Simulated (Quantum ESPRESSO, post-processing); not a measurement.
# 1T-CdCl2, 1 layer: k-mesh convergence, part 2 of 2

Which setting serves for 1T-CdCl2, 1 layer? The runs below step through one kind of setting.

Quantum ESPRESSO 7.5; plane-wave DFT, PBE, GBRV ultrasoft pseudopotentials.

So far. Step 2 (Ground state: 19×19×1 points): Inside the slab this potential holds the local part of the pseudopotentials, which can be repulsive at the nuclei; only its value in the vacuum has a meaning of its own. Step 3 (Self-consistent run: 14×14×1 points): Counted from each run's own zero (the valence top), the vacuum level differs from the first run's by -4 meV.

## 4. Self-consistent run: 10×10×1 points

c2.in reads:

```
&control
  prefix = 'c2'
  outdir = './out'
  pseudo_dir = './pseudo'
  calculation = 'scf'
  tprnfor = .true.
/
&system
  ibrav = 0
  nat = 3
  ntyp = 2
  ecutwfc = 40
  ecutrho = 200
  occupations = 'smearing'
  smearing = 'fd'
  degauss = 0.004
  assume_isolated = 'esm'
  esm_bc = 'bc1'
/
&electrons
  conv_thr = 1e-07
  mixing_beta = 0.4
  electron_maxstep = 120
  mixing_mode = 'local-TF'
/
ATOMIC_SPECIES
  Cl  35.4500  cl_pbe_v1.4.uspp.F.UPF
  Cd  112.4140  cd_pbe_v1.uspp.F.UPF
CELL_PARAMETERS angstrom
  3.91000000000000 0.00000000000000 0.00000000000000
  -1.95500000000000 3.38615932879715 0.00000000000000
  0.00000000000000 0.00000000000000 18.78885438199983
ATOMIC_POSITIONS crystal
  Cl  0.666666666667 0.333333333333 -0.047604136624
  Cd  0.000000000000 0.000000000000 0.000000000000
  Cl  0.333333333333 0.666666666667 0.047604136624
K_POINTS automatic
  10 10 1 0 0 0
```

On the command line:

```bash
$ OMP_NUM_THREADS=1 mpirun -n 4 pw.x -nk 4 -in c2.in > c2.out
```

What it wrote:

```text
[banner, memory and clock lines left out]
Program PWSCF v.7.5 starts
[...]
Message from routine setup:
[...]
number of electrons       =        26.00
     number of Kohn-Sham states=           17
     kinetic-energy cutoff     =      40.0000  Ry
     charge density cutoff     =     200.0000  Ry
[...]
number of k points=    14  Fermi-Dirac smearing, width (Ry)=  0.0040
[...]
Dense  grid:    80187 G-vectors     FFT dimensions: (  36,  36, 160)
[...]
negative rho (up, down):  5.090E-02 0.000E+00
     Starting wfcs are   17 randomized atomic wfcs
[...]
negative rho (up, down):  5.145E-02 0.000E+00
[...]
estimated scf accuracy    <       0.06184676 Ry
[...]
negative rho (up, down):  5.367E-02 0.000E+00
[...]
estimated scf accuracy    <       0.03621049 Ry
[...]
negative rho (up, down):  5.290E-02 0.000E+00
[...]
estimated scf accuracy    <       0.00428402 Ry
[...]
negative rho (up, down):  5.225E-02 0.000E+00
[...]
estimated scf accuracy    <       0.00162460 Ry
[...]
negative rho (up, down):  5.246E-02 0.000E+00
[...]
estimated scf accuracy    <       0.00025340 Ry
[...]
negative rho (up, down):  5.293E-02 0.000E+00
[...]
estimated scf accuracy    <       0.00025058 Ry
[...]
negative rho (up, down):  5.304E-02 0.000E+00
[...]
estimated scf accuracy    <       0.00004688 Ry
[...]
negative rho (up, down):  5.235E-02 0.000E+00
[...]
estimated scf accuracy    <       0.00007265 Ry
[...]
negative rho (up, down):  5.052E-02 0.000E+00
[...]
estimated scf accuracy    <       0.00003810 Ry
[...]
negative rho (up, down):  5.060E-02 0.000E+00
[...]
estimated scf accuracy    <       0.00009245 Ry
[...]
negative rho (up, down):  5.004E-02 0.000E+00
[...]
estimated scf accuracy    <       0.00004608 Ry
[...]
negative rho (up, down):  4.994E-02 0.000E+00
[...]
estimated scf accuracy    <       0.00001606 Ry
[...]
negative rho (up, down):  4.994E-02 0.000E+00
[...]
estimated scf accuracy    <       0.00000511 Ry
[...]
negative rho (up, down):  4.995E-02 0.000E+00
[...]
estimated scf accuracy    <       0.00000052 Ry
[...]
negative rho (up, down):  4.997E-02 0.000E+00
[...]
estimated scf accuracy    <       0.00000026 Ry
[...]
negative rho (up, down):  4.994E-02 0.000E+00
[...]
estimated scf accuracy    <       0.00000096 Ry
[...]
negative rho (up, down):  4.993E-02 0.000E+00
[...]
estimated scf accuracy    <       0.00000027 Ry
[...]
negative rho (up, down):  4.993E-02 0.000E+00
[...]
the Fermi energy is    -5.4307 ev
!    total energy              =    -181.39878104 Ry
     estimated scf accuracy    <       0.00000003 Ry
     smearing contrib. (-TS)   =      -0.00000000 Ry
     internal energy E=F+TS    =    -181.39878104 Ry
[...]
one-electron contribution =     299.31526858 Ry
     hartree contribution      =    -143.06028144 Ry
     xc contribution           =     -58.68148666 Ry
     ewald contribution        =    -278.97228151 Ry
     convergence has been achieved in  18 iterations
     negative rho (up, down):  4.993E-02 0.000E+00
[...]
Total force =     0.222040     Total SCF correction =     0.000254
[...]
```

The job ended after 39 s (4 MPI ranks of Arm Neoverse V1, shared host; peak memory 0.46 GiB; 2.6 min of CPU time).

This step gave:

- free energy: -2468.0561 eV
- Fermi energy: -5.431 eV
- valence top, on the run's zero: -6.783 eV
- conduction bottom, on the run's zero: -2.912 eV
- vacuum line at the lower end of the cell, over the valence top: 6.783 eV
- vacuum line at the upper end of the cell, over the valence top: 6.783 eV

The program's own clock; routines nest. Time by routine:

| routine | wall time (s) | calls |
| --- | --- | --- |
| PWSCF | 38.63 | 1 |
| electrons | 37.2 | 1 |
| c_bands | 22.1 | 19 |
| cegterg | 18.29 | 76 |
| h_psi | 13.78 | 797 |
| fftw | 11.86 | 11498 |
| vloc_psi | 11.53 | 797 |
| mix_rho | 6.11 | 19 |
| sum_band | 4.8 | 19 |
| ffts | 3.5 | 2129 |
| newd | 2.77 | 19 |
| v_of_rho | 1.53 | 19 |
| calbec | 1.34 | 889 |
| add_vuspsi | 1.13 | 797 |

Counted from each run's own zero (the valence top), the vacuum level differs from the first run's by -5 meV.

## 5. Self-consistent run: 7×7×1 points

c3.in is the input of step 4 with these lines changed:

```diff
@@ -1,3 +1,3 @@
 &control
-  prefix = 'c2'
+  prefix = 'c3'
   outdir = './out'
@@ -37,2 +37,2 @@
 K_POINTS automatic
-  10 10 1 0 0 0
+  7 7 1 0 0 0
```

On the command line:

```bash
$ OMP_NUM_THREADS=1 mpirun -n 4 pw.x -nk 2 -in c3.in > c3.out
```

What it wrote:

```text
[banner, memory and clock lines left out]
Program PWSCF v.7.5 starts
[...]
Message from routine setup:
[...]
number of electrons       =        26.00
     number of Kohn-Sham states=           17
     kinetic-energy cutoff     =      40.0000  Ry
     charge density cutoff     =     200.0000  Ry
[...]
number of k points=     8  Fermi-Dirac smearing, width (Ry)=  0.0040
[...]
Dense  grid:    80187 G-vectors     FFT dimensions: (  36,  36, 160)
[...]
negative rho (up, down):  5.090E-02 0.000E+00
     Starting wfcs are   17 randomized atomic wfcs
[...]
negative rho (up, down):  5.152E-02 0.000E+00
[...]
estimated scf accuracy    <       0.06095816 Ry
[...]
negative rho (up, down):  5.396E-02 0.000E+00
[...]
estimated scf accuracy    <       0.03584053 Ry
[...]
negative rho (up, down):  5.307E-02 0.000E+00
[...]
estimated scf accuracy    <       0.00462274 Ry
[...]
negative rho (up, down):  5.240E-02 0.000E+00
[...]
estimated scf accuracy    <       0.00163604 Ry
[...]
negative rho (up, down):  5.264E-02 0.000E+00
[...]
estimated scf accuracy    <       0.00036139 Ry
[...]
negative rho (up, down):  5.324E-02 0.000E+00
[...]
estimated scf accuracy    <       0.00023902 Ry
[...]
negative rho (up, down):  5.312E-02 0.000E+00
[...]
estimated scf accuracy    <       0.00006395 Ry
[...]
negative rho (up, down):  5.166E-02 0.000E+00
[...]
estimated scf accuracy    <       0.00003894 Ry
[...]
negative rho (up, down):  5.033E-02 0.000E+00
[...]
estimated scf accuracy    <       0.00000822 Ry
[...]
negative rho (up, down):  5.048E-02 0.000E+00
[...]
estimated scf accuracy    <       0.00003813 Ry
[...]
negative rho (up, down):  5.007E-02 0.000E+00
[...]
estimated scf accuracy    <       0.00000101 Ry
[...]
negative rho (up, down):  5.000E-02 0.000E+00
[...]
estimated scf accuracy    <       0.00000580 Ry
[...]
negative rho (up, down):  4.994E-02 0.000E+00
[...]
estimated scf accuracy    <       0.00000067 Ry
[...]
negative rho (up, down):  4.994E-02 0.000E+00
[...]
estimated scf accuracy    <       0.00000026 Ry
[...]
negative rho (up, down):  4.994E-02 0.000E+00
[...]
estimated scf accuracy    <       0.00000021 Ry
[...]
negative rho (up, down):  4.993E-02 0.000E+00
[...]
the Fermi energy is    -5.5105 ev
!    total energy              =    -181.39877561 Ry
     estimated scf accuracy    <       0.00000003 Ry
     smearing contrib. (-TS)   =      -0.00000000 Ry
     internal energy E=F+TS    =    -181.39877561 Ry
[...]
one-electron contribution =     299.31348064 Ry
     hartree contribution      =    -143.05813156 Ry
     xc contribution           =     -58.68184318 Ry
     ewald contribution        =    -278.97228151 Ry
     convergence has been achieved in  16 iterations
     negative rho (up, down):  4.993E-02 0.000E+00
[...]
Total force =     0.222187     Total SCF correction =     0.000193
[...]
```

It took 21 s on 4 MPI ranks; peak memory 0.32 GiB; 84 s of CPU time.

This step gave:

- Fermi energy: -5.511 eV
- valence top, on the run's zero: -6.808 eV
- conduction bottom, on the run's zero: -2.913 eV
- gap by band count: 3.895 eV
- vacuum line at the lower end of the cell, over the valence top: 6.808 eV
- vacuum line at the upper end of the cell, over the valence top: 6.808 eV

The program's own clock; routines nest. Time by routine:

| routine | wall time (s) | calls |
| --- | --- | --- |
| PWSCF | 20.46 | 1 |
| electrons | 19.5 | 1 |
| c_bands | 10.49 | 17 |
| cegterg | 9.53 | 68 |
| h_psi | 7.23 | 782 |
| fftw | 6.3 | 10832 |
| vloc_psi | 6.13 | 782 |
| sum_band | 3.44 | 17 |
| mix_rho | 2.73 | 17 |
| newd | 2.3 | 17 |
| ffts | 1.54 | 1879 |
| v_of_rho | 0.68 | 17 |
| calbec | 0.66 | 866 |
| init_run | 0.55 | 1 |

Counted from each run's own zero (the valence top), the vacuum level differs from the first run's by +20 meV.

## 6. SCF with pw.x: 5×5×1 points

c4.in is the input of step 5 with these lines changed:

```diff
@@ -1,3 +1,3 @@
 &control
-  prefix = 'c3'
+  prefix = 'c4'
   outdir = './out'
@@ -37,2 +37,2 @@
 K_POINTS automatic
-  7 7 1 0 0 0
+  5 5 1 0 0 0
```

On the command line:

```bash
$ OMP_NUM_THREADS=1 mpirun -n 4 pw.x -nk 2 -in c4.in > c4.out
```

What it wrote:

```text
[banner, memory and clock lines left out]
Program PWSCF v.7.5 starts
[...]
Message from routine setup:
[...]
number of electrons       =        26.00
     number of Kohn-Sham states=           17
     kinetic-energy cutoff     =      40.0000  Ry
     charge density cutoff     =     200.0000  Ry
[...]
number of k points=     5  Fermi-Dirac smearing, width (Ry)=  0.0040
[...]
Dense  grid:    80187 G-vectors     FFT dimensions: (  36,  36, 160)
[...]
negative rho (up, down):  5.090E-02 0.000E+00
     Starting wfcs are   17 randomized atomic wfcs
[...]
negative rho (up, down):  5.151E-02 0.000E+00
[...]
estimated scf accuracy    <       0.06121153 Ry
[...]
negative rho (up, down):  5.379E-02 0.000E+00
[...]
estimated scf accuracy    <       0.03581900 Ry
[...]
negative rho (up, down):  5.291E-02 0.000E+00
[...]
estimated scf accuracy    <       0.00430390 Ry
[...]
negative rho (up, down):  5.234E-02 0.000E+00
[...]
estimated scf accuracy    <       0.00150290 Ry
[...]
negative rho (up, down):  5.271E-02 0.000E+00
[...]
estimated scf accuracy    <       0.00047439 Ry
[...]
negative rho (up, down):  5.315E-02 0.000E+00
[...]
estimated scf accuracy    <       0.00016037 Ry
[...]
negative rho (up, down):  5.290E-02 0.000E+00
[...]
estimated scf accuracy    <       0.00006419 Ry
[...]
negative rho (up, down):  5.160E-02 0.000E+00
[...]
estimated scf accuracy    <       0.00002635 Ry
[...]
negative rho (up, down):  5.034E-02 0.000E+00
[...]
estimated scf accuracy    <       0.00000643 Ry
[...]
negative rho (up, down):  5.027E-02 0.000E+00
[...]
estimated scf accuracy    <       0.00001000 Ry
[...]
negative rho (up, down):  5.006E-02 0.000E+00
[...]
estimated scf accuracy    <       0.00000042 Ry
[...]
negative rho (up, down):  4.995E-02 0.000E+00
[...]
estimated scf accuracy    <       0.00000070 Ry
[...]
negative rho (up, down):  4.993E-02 0.000E+00
[...]
estimated scf accuracy    <       0.00000062 Ry
[...]
negative rho (up, down):  4.993E-02 0.000E+00
[...]
the Fermi energy is    -5.4415 ev
!    total energy              =    -181.39873252 Ry
     estimated scf accuracy    <       0.00000003 Ry
     smearing contrib. (-TS)   =      -0.00000000 Ry
     internal energy E=F+TS    =    -181.39873252 Ry
[...]
one-electron contribution =     299.31140623 Ry
     hartree contribution      =    -143.05576184 Ry
     xc contribution           =     -58.68209540 Ry
     ewald contribution        =    -278.97228151 Ry
     convergence has been achieved in  14 iterations
     negative rho (up, down):  4.993E-02 0.000E+00
[...]
Total force =     0.222100     Total SCF correction =     0.000015
[...]
```

Wall time 16 s (4 MPI ranks); peak memory 0.31 GiB.

This step gave:

* free energy: -2468.0555 eV
* Fermi energy: -5.441 eV
* valence top, on the run's zero: -6.829 eV
* conduction bottom, on the run's zero: -2.912 eV
* gap by band count: 3.917 eV
* vacuum line at the lower end of the cell, over the valence top: 6.829 eV
* vacuum line at the upper end of the cell, over the valence top: 6.829 eV

The program's own clock; routines nest. Time by routine:

| routine | wall time (s) | calls |
| --- | --- | --- |
| PWSCF | 15.58 | 1 |
| electrons | 14.66 | 1 |
| c_bands | 6.98 | 15 |
| cegterg | 6.45 | 45 |
| h_psi | 4.92 | 534 |
| fftw | 4.3 | 7355 |
| vloc_psi | 4.2 | 534 |
| sum_band | 2.83 | 15 |
| mix_rho | 2.37 | 15 |
| newd | 2.02 | 15 |
| ffts | 1.35 | 1629 |
| v_of_rho | 0.6 | 15 |
| init_run | 0.5 | 1 |
| calbec | 0.43 | 591 |

Counted from each run's own zero (the valence top), the vacuum level differs from the first run's by +41 meV.

## 7. Ground state: 4×4×1 points

c5.in is the input of step 6 with these lines changed:

```diff
@@ -1,3 +1,3 @@
 &control
-  prefix = 'c4'
+  prefix = 'c5'
   outdir = './out'
@@ -37,2 +37,2 @@
 K_POINTS automatic
-  5 5 1 0 0 0
+  4 4 1 0 0 0
```

On the command line:

```bash
$ OMP_NUM_THREADS=1 mpirun -n 4 pw.x -nk 1 -in c5.in > c5.out
```

What it wrote:

```text
[banner, memory and clock lines left out]
Program PWSCF v.7.5 starts
[...]
Message from routine setup:
[...]
number of electrons       =        26.00
     number of Kohn-Sham states=           17
     kinetic-energy cutoff     =      40.0000  Ry
     charge density cutoff     =     200.0000  Ry
[...]
number of k points=     4  Fermi-Dirac smearing, width (Ry)=  0.0040
[...]
Dense  grid:    80187 G-vectors     FFT dimensions: (  36,  36, 160)
[...]
negative rho (up, down):  5.090E-02 0.000E+00
     Starting wfcs are   17 randomized atomic wfcs
[...]
negative rho (up, down):  5.153E-02 0.000E+00
[...]
estimated scf accuracy    <       0.06195292 Ry
[...]
negative rho (up, down):  5.413E-02 0.000E+00
[...]
estimated scf accuracy    <       0.03623192 Ry
[...]
negative rho (up, down):  5.326E-02 0.000E+00
[...]
estimated scf accuracy    <       0.00468128 Ry
[...]
negative rho (up, down):  5.244E-02 0.000E+00
[...]
estimated scf accuracy    <       0.00177942 Ry
[...]
negative rho (up, down):  5.272E-02 0.000E+00
[...]
estimated scf accuracy    <       0.00031714 Ry
[...]
negative rho (up, down):  5.316E-02 0.000E+00
[...]
estimated scf accuracy    <       0.00022534 Ry
[...]
negative rho (up, down):  5.300E-02 0.000E+00
[...]
estimated scf accuracy    <       0.00004125 Ry
[...]
negative rho (up, down):  5.237E-02 0.000E+00
[...]
estimated scf accuracy    <       0.00004378 Ry
[...]
negative rho (up, down):  5.020E-02 0.000E+00
[...]
estimated scf accuracy    <       0.00003036 Ry
[...]
negative rho (up, down):  5.018E-02 0.000E+00
[...]
estimated scf accuracy    <       0.00005887 Ry
[...]
negative rho (up, down):  4.998E-02 0.000E+00
[...]
estimated scf accuracy    <       0.00003614 Ry
[...]
negative rho (up, down):  4.997E-02 0.000E+00
[...]
estimated scf accuracy    <       0.00000489 Ry
[...]
negative rho (up, down):  4.997E-02 0.000E+00
[...]
estimated scf accuracy    <       0.00000242 Ry
[...]
negative rho (up, down):  4.996E-02 0.000E+00
[...]
estimated scf accuracy    <       0.00000019 Ry
[...]
negative rho (up, down):  4.993E-02 0.000E+00
[...]
the Fermi energy is    -5.4101 ev
!    total energy              =    -181.39845129 Ry
     estimated scf accuracy    <       0.00000003 Ry
     smearing contrib. (-TS)   =      -0.00000000 Ry
     internal energy E=F+TS    =    -181.39845129 Ry
[...]
one-electron contribution =     299.30563514 Ry
     hartree contribution      =    -143.04894424 Ry
     xc contribution           =     -58.68286068 Ry
     ewald contribution        =    -278.97228151 Ry
     convergence has been achieved in  15 iterations
     negative rho (up, down):  4.993E-02 0.000E+00
[...]
Total force =     0.222441     Total SCF correction =     0.000194
[...]
```

Run time: 13 s. Hardware: 4 MPI ranks; peak memory 0.47 GiB; 50 s of CPU time.

Numbers from this step:

* free energy: -2468.0517 eV
* Fermi energy: -5.410 eV
* valence top, on the run's zero: -6.778 eV
* conduction bottom, on the run's zero: -2.909 eV
* gap by band count: 3.869 eV
* vacuum line at the lower end of the cell, over the valence top: 6.778 eV
* vacuum line at the upper end of the cell, over the valence top: 6.778 eV

The program's own clock; routines nest. Time by routine:

| routine | wall time (s) | calls |
| --- | --- | --- |
| PWSCF | 12.02 | 1 |
| electrons | 11.15 | 1 |
| c_bands | 4.72 | 16 |
| cegterg | 4.58 | 64 |
| h_psi | 3.42 | 724 |
| fftw | 3.01 | 9856 |
| vloc_psi | 2.92 | 724 |
| sum_band | 2.79 | 16 |
| newd | 2.11 | 16 |
| mix_rho | 1.34 | 16 |
| ffts | 0.76 | 1754 |
| init_run | 0.5 | 1 |
| v_of_rho | 0.31 | 16 |
| calbec | 0.31 | 804 |

Counted from each run's own zero (the valence top), the vacuum level differs from the first run's by -10 meV.

## 8. The series side by side

All levels:

| level | vacuum level over the valence top (eV) | its change from the first (meV) | energy from the first (meV an atom) | SCF iterations | wall time (s) | peak memory (GiB) | CPU time (s) |
| --- | --- | --- | --- | --- | --- | --- | --- |
| 19×19×1 points | 6.788 | 0 | 0 | 18 | 75.31 | 0.65 | 300.6 |
| 14×14×1 points | 6.784 | -4.404 | -2.72e-4 | 17 | 48.2 | 0.44 | 192.4 |
| 10×10×1 points | 6.783 | -5.074 | 0.001859 | 18 | 39.17 | 0.46 | 156.3 |
| 7×7×1 points | 6.808 | 19.6 | 0.02649 | 16 | 21 | 0.32 | 83.67 |
| 5×5×1 points | 6.829 | 41.48 | 0.2219 | 14 | 16.11 | 0.31 | 64.16 |
| 4×4×1 points | 6.778 | -9.904 | 1.497 | 15 | 12.55 | 0.47 | 49.92 |

## 9. Results

```
vacuum level over the valence top, 19×19×1 points                                                                  : 6.788 eV
cheapest step of the main series that, with all steps before it, keeps the vacuum level within 20 meV of the first : 7×7×1 points: +20 meV, 84 s of CPU time against 5 min
setting with the largest shift of the level                                                                        : 5×5×1 points: +41 meV
```

The cheapest step of the main series that, with all steps before it, keeps the vacuum level within 20 meV of the first is 7×7×1 points: +20 meV, 84 s of CPU time against 5 min. Over the series the energy moves by up to 1.50 meV an atom and the vacuum level by up to 41 meV. The error doesn't fall steadily with the mesh. The zero is the highest filled level on the mesh, so the level hangs on whether a mesh holds the k-point of the valence top. The times come from a shared host and are rough. Peak memory is sampled during the run and can miss the peak. The geometry is as built, not relaxed.

[Logs are printed without paths, hosts, clocks, repeated set-up lines and the standing remarks that a program may print on its own settings, such as how far it seeks lower states.]

[Hosts, paths, dates, database ids (printed as entryN), source tags and the programs' standing remarks are cut or masked in the printed files.]

[Maps of the electrostatic potential energy from the unnamed code leave out the sawtooth potential of an applied field or a dipole correction, so their vacuum need not be flat; planar profiles and work functions include it.]
